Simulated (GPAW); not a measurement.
# puckered GeS monolayer in an electric field, part 2 of 3

Wanted: the out-of-plane polarisability of puckered GeS monolayer.

GPAW 26.7.0; GPAW, PAW setups; layer in a repeated cell with vacuum, relaxation of atoms and in-plane cell (the session's first sound run).

So far. Step 3 (The slab's potential): The layer is gapped, so the Fermi level lies somewhere inside the gap, set by smearing and numerics, and these work functions are no property of the material; the band edges below the vacuum level are. The potential is flat to 2.6e-4 eV/Å where it is read, so the vacuum is wide enough. Step 4 (Field on): The dipole is now -0.0871 e Å, against 0.0010 in the run without a field.

## (5) In a field

Level of this step: GPAW, PAW setups; slab in vacuum (GPAW).

The input, run.py:

```python
import json
import numpy as np
from ase import Atoms
from gpaw import GPAW, PW
from gpaw.external import ConstantElectricField

slab = Atoms(
    ['Ge', 'S', 'S', 'Ge'],
    positions=[
        [0.28210, 0.00000, 7.00000],
        [1.93072, 1.83303, 7.20259],
        [4.14356, 0.00000, 9.35780],
        [2.49495, 1.83303, 9.56041]],
    cell=[[4.42568, 0.0, 0.0], [-0.0, 3.66606, 0.0], [0.0, 0.0, 16.5604]],
    pbc=[True, True, False])

slab.calc = GPAW(mode=PW(400), xc='PBE', kpts={'size': (6, 8, 1), 'gamma': True},
                 occupations={'name': 'fermi-dirac', 'width': 0.05}, nbands='200%',
                 convergence={'density': 1e-05}, maxiter=200,
                 poissonsolver={'dipolelayer': 'xy'},
                 external=ConstantElectricField(-0.1, [0, 0, 1]),
                 symmetry={'tolerance': 1e-3}, txt='slab.txt')
result = {}
energy = slab.get_potential_energy()
fermi = slab.calc.get_fermi_level()
v = slab.calc.get_electrostatic_potential().mean((0, 1)) - fermi
n = slab.calc.get_pseudo_density().mean((0, 1))
L = slab.cell[2, 2]
z = np.arange(len(v)) * L / len(v)
low, high = slab.positions[:, 2].min(), slab.positions[:, 2].max()
below, above = np.interp([low - 4.8, high + 4.8], z, v)
slopes = [np.interp(x, z, np.gradient(v, z)) for x in (low - 4.8, high + 4.8)]
eps = np.array([[slab.calc.get_eigenvalues(k, s) for k in range(len(slab.calc.get_ibz_k_points()))]
                for s in range(slab.calc.get_number_of_spins())]) - fermi
top, bottom = eps[eps < 0].max(), eps[eps > 0].min()
dipole = slab.get_dipole_moment()[2]
print(f'energy {energy:.4f} eV, Fermi level {fermi:.4f} eV, dipole {dipole:.5f} e A')
print(f'potential 4.8 A off the faces, from the Fermi level: lower {below:.4f} eV, upper {above:.4f} eV')
print(f'slope of the potential there: lower {slopes[0]:.5f}, upper {slopes[1]:.5f} eV/A')
print(f'nearest levels on the mesh: {top:.4f} and {bottom:.4f} eV')
print('magnetic moment', round(slab.get_magnetic_moment(), 3))
result.update(energy=energy, fermi=fermi, dipole=dipole, below=below, above=above, slopes=slopes, edges=[top, bottom],
              z=z.tolist(), v=v.tolist(), n=n.tolist(), positions=slab.positions.tolist(),
              forces=slab.get_forces(apply_constraint=False).tolist(), moments=slab.get_magnetic_moments().tolist())
json.dump(result, open('result.json', 'w'))
```

Launch:

```console
$ OMP_NUM_THREADS=1 OPENBLAS_NUM_THREADS=1 python run.py
```

What it wrote:

```text
energy -18.1470 eV, Fermi level -0.9692 eV, dipole -0.04352 e A
potential 4.8 A off the faces, from the Fermi level: lower 3.9596 eV, upper 4.4452 eV
slope of the potential there: lower -0.00029, upper 0.00024 eV/A
nearest levels on the mesh: -0.8924 and 0.8685 eV
magnetic moment 0.0
```

It took 35 s on 1 thread of Arm Neoverse V2, shared host; peak memory 0.24 GiB.

Numbers from this step:

- dipole along the normal: -0.04352 e·Å
- levels nearest the Fermi level on the mesh: -0.8924, 0.8685 eV from the Fermi level
- potential below the slab, the applied field's own ramp left out: 3.960 eV from the Fermi level
- potential above the slab, the applied field's own ramp left out: 4.445 eV from the Fermi level

Electrostatic potential energy of an electron (without an applied field's), less the Fermi level, planar mean against z:

```
z (Å)  electrostatic potential energy of an electron (without an applied field's), less the Fermi level, planar mean (eV)
    0                                                                                                                4.20
    1                                                                                                                3.96
    2                                                                                                                3.96
    3                                                                                                                3.96
    4                                                                                                                3.95
    5                                                                                                                3.85
    6                                                                                                                1.86
    7                                                                                                               -18.2
    8                                                                                                              -0.286
    9                                                                                                               -8.79
   10                                                                                                               -5.75
   11                                                                                                                3.83
   12                                                                                                                4.41
   13                                                                                                                4.44
   14                                                                                                                4.44
   15                                                                                                                4.45
   16                                                                                                                4.45
```

The dipole is now -0.0435 e Å, against 0.0010 in the run without a field.

## (6) Field on

run.py, as its differences from that of step 5:

```diff
@@ -20,3 +20,3 @@
                  poissonsolver={'dipolelayer': 'xy'},
-                 external=ConstantElectricField(-0.1, [0, 0, 1]),
+                 external=ConstantElectricField(-0.05, [0, 0, 1]),
                  symmetry={'tolerance': 1e-3}, txt='slab.txt')
```

What it wrote:

```text
energy -18.1454 eV, Fermi level -0.9690 eV, dipole -0.02175 e A
potential 4.8 A off the faces, from the Fermi level: lower 4.0806 eV, upper 4.3233 eV
slope of the potential there: lower -0.00027, upper 0.00025 eV/A
nearest levels on the mesh: -0.8923 and 0.8687 eV
magnetic moment 0.0
```

Run time: 35 s. Hardware: 1 thread; peak memory 0.24 GiB.

Table of electrostatic potential energy of an electron (without an applied field's), less the Fermi level, planar mean by z:

```
z (Å)  electrostatic potential energy of an electron (without an applied field's), less the Fermi level, planar mean (eV)
  0.0                                                                                                                4.20
  0.5                                                                                                                4.08
  1.0                                                                                                                4.08
  1.5                                                                                                                4.08
  2.0                                                                                                                4.08
  2.5                                                                                                                4.08
  3.0                                                                                                                4.08
  3.5                                                                                                                4.08
  4.0                                                                                                                4.07
  4.5                                                                                                                4.05
  5.0                                                                                                                3.97
  5.5                                                                                                                3.59
  6.0                                                                                                                1.96
  6.5                                                                                                               -4.54
  7.0                                                                                                               -18.2
  7.5                                                                                                               -10.8
  8.0                                                                                                              -0.273
  8.5                                                                                                               0.281
  9.0                                                                                                               -8.82
  9.5                                                                                                               -19.0
 10.0                                                                                                               -5.83
 10.5                                                                                                                1.74
 11.0                                                                                                                3.72
 11.5                                                                                                                4.18
 12.0                                                                                                                4.29
 12.5                                                                                                                4.31
 13.0                                                                                                                4.32
 13.5                                                                                                                4.32
 14.0                                                                                                                4.32
 14.5                                                                                                                4.32
 15.0                                                                                                                4.32
 15.5                                                                                                                4.32
 16.0                                                                                                                4.32
```

## (7) Field on

run.py, as its differences from that of step 6:

```diff
@@ -20,3 +20,3 @@
                  poissonsolver={'dipolelayer': 'xy'},
-                 external=ConstantElectricField(-0.05, [0, 0, 1]),
+                 external=ConstantElectricField(0.05, [0, 0, 1]),
                  symmetry={'tolerance': 1e-3}, txt='slab.txt')
```

What it wrote:

```text
energy -18.1454 eV, Fermi level -0.9690 eV, dipole 0.02176 e A
potential 4.8 A off the faces, from the Fermi level: lower 4.3233 eV, upper 4.0805 eV
slope of the potential there: lower -0.00025, upper 0.00027 eV/A
nearest levels on the mesh: -0.8924 and 0.8687 eV
magnetic moment 0.0
```

Run time: 37 s. Hardware: 1 thread; peak memory 0.24 GiB.

The electrostatic potential energy of an electron (without an applied field's), less the Fermi level, planar mean by z:

z (Å), electrostatic potential energy of an electron (without an applied field's), less the Fermi level, planar mean (eV) and a bar from the least value:
```
      0.0        4.2 ##############################
      0.5        4.3 ##############################
      1.0        4.3 ##############################
      1.5        4.3 ##############################
      2.0        4.3 ##############################
      2.5        4.3 ##############################
      3.0        4.3 ##############################
      3.5        4.3 ##############################
      4.0        4.3 ##############################
      4.5        4.3 ##############################
      5.0        4.2 ##############################
      5.5        3.8 #############################
      6.0        2.2 ###########################
      6.5       -4.4 ###################
      7.0      -18.1 #
      7.5      -10.8 ###########
      8.0       -0.2 ########################
      8.5        0.3 #########################
      9.0       -8.9 #############
      9.5      -19.1 
     10.0       -6.0 #################
     10.5        1.5 ##########################
     11.0        3.5 #############################
     11.5        3.9 ##############################
     12.0        4.0 ##############################
     12.5        4.1 ##############################
     13.0        4.1 ##############################
     13.5        4.1 ##############################
     14.0        4.1 ##############################
     14.5        4.1 ##############################
     15.0        4.1 ##############################
     15.5        4.1 ##############################
     16.0        4.1 ##############################
```

## (8) Field on

run.py, as its differences from that of step 7:

```diff
@@ -20,3 +20,3 @@
                  poissonsolver={'dipolelayer': 'xy'},
-                 external=ConstantElectricField(0.05, [0, 0, 1]),
+                 external=ConstantElectricField(0.1, [0, 0, 1]),
                  symmetry={'tolerance': 1e-3}, txt='slab.txt')
```

What it wrote:

```text
energy -18.1470 eV, Fermi level -0.9692 eV, dipole 0.04353 e A
potential 4.8 A off the faces, from the Fermi level: lower 4.4452 eV, upper 3.9596 eV
slope of the potential there: lower -0.00024, upper 0.00029 eV/A
nearest levels on the mesh: -0.8924 and 0.8685 eV
magnetic moment 0.0
```

Wall time 35 s (1 thread); peak memory 0.24 GiB.

The electrostatic potential energy of an electron (without an applied field's), less the Fermi level, planar mean by z:

z (Å), electrostatic potential energy of an electron (without an applied field's), less the Fermi level, planar mean (eV) and a bar from the least value:
```
      0.0        4.2 ##############################
      0.5        4.4 ##############################
      1.0        4.4 ##############################
      1.5        4.4 ##############################
      2.0        4.4 ##############################
      2.5        4.4 ##############################
      3.0        4.4 ##############################
      3.5        4.4 ##############################
      4.0        4.4 ##############################
      4.5        4.4 ##############################
      5.0        4.3 ##############################
      5.5        3.9 #############################
      6.0        2.3 ###########################
      6.5       -4.3 ###################
      7.0      -18.0 #
      7.5      -10.7 ###########
      8.0       -0.2 ########################
      8.5        0.2 #########################
      9.0       -8.9 #############
      9.5      -19.1 
     10.0       -6.1 #################
     10.5        1.4 ##########################
     11.0        3.4 #############################
     11.5        3.8 #############################
     12.0        3.9 #############################
     12.5        4.0 #############################
     13.0        4.0 #############################
     13.5        4.0 #############################
     14.0        4.0 #############################
     14.5        4.0 #############################
     15.0        4.0 #############################
     15.5        4.0 #############################
     16.0        4.0 #############################
```

The dipole is now 0.0435 e Å, against 0.0010 in the run without a field.

## (9) In a field

run.py, as its differences from that of step 8:

```diff
@@ -20,3 +20,3 @@
                  poissonsolver={'dipolelayer': 'xy'},
-                 external=ConstantElectricField(0.1, [0, 0, 1]),
+                 external=ConstantElectricField(0.2, [0, 0, 1]),
                  symmetry={'tolerance': 1e-3}, txt='slab.txt')
```

What it wrote:

```text
energy -18.1536 eV, Fermi level -0.9704 eV, dipole 0.08707 e A
potential 4.8 A off the faces, from the Fermi level: lower 4.6901 eV, upper 3.7186 eV
slope of the potential there: lower -0.00022, upper 0.00032 eV/A
nearest levels on the mesh: -0.8926 and 0.8680 eV
magnetic moment 0.0
```

Elapsed: 36 s, on 1 thread; peak memory 0.24 GiB.

The electrostatic potential energy of an electron (without an applied field's), less the Fermi level, planar mean by z:

```
z (Å)  electrostatic potential energy of an electron (without an applied field's), less the Fermi level, planar mean (eV)
  0.0                                                                                                                4.20
  0.5                                                                                                                4.69
  1.0                                                                                                                4.69
  1.5                                                                                                                4.69
  2.0                                                                                                                4.69
  2.5                                                                                                                4.69
  3.0                                                                                                                4.69
  3.5                                                                                                                4.69
  4.0                                                                                                                4.68
  4.5                                                                                                                4.66
  5.0                                                                                                                4.56
  5.5                                                                                                                4.16
  6.0                                                                                                                2.48
  6.5                                                                                                               -4.12
  7.0                                                                                                               -17.9
  7.5                                                                                                               -10.7
  8.0                                                                                                              -0.206
  8.5                                                                                                               0.227
  9.0                                                                                                               -8.99
  9.5                                                                                                               -19.2
 10.0                                                                                                               -6.24
 10.5                                                                                                                1.23
 11.0                                                                                                                3.15
 11.5                                                                                                                3.59
 12.0                                                                                                                3.69
 12.5                                                                                                                3.71
 13.0                                                                                                                3.72
 13.5                                                                                                                3.72
 14.0                                                                                                                3.72
 14.5                                                                                                                3.72
 15.0                                                                                                                3.72
 15.5                                                                                                                3.72
 16.0                                                                                                                3.72
```

The dipole is now 0.0871 e Å, against 0.0010 in the run without a field.

(Part 2 of 3 ends here.)

[Logs are printed without paths, hosts, clocks, repeated set-up lines and the standing remarks that a program may print on its own settings, such as how far it seeks lower states.]

[Hosts, paths, dates, database ids (printed as entryN), source tags and the programs' standing remarks are cut or masked in the printed files.]
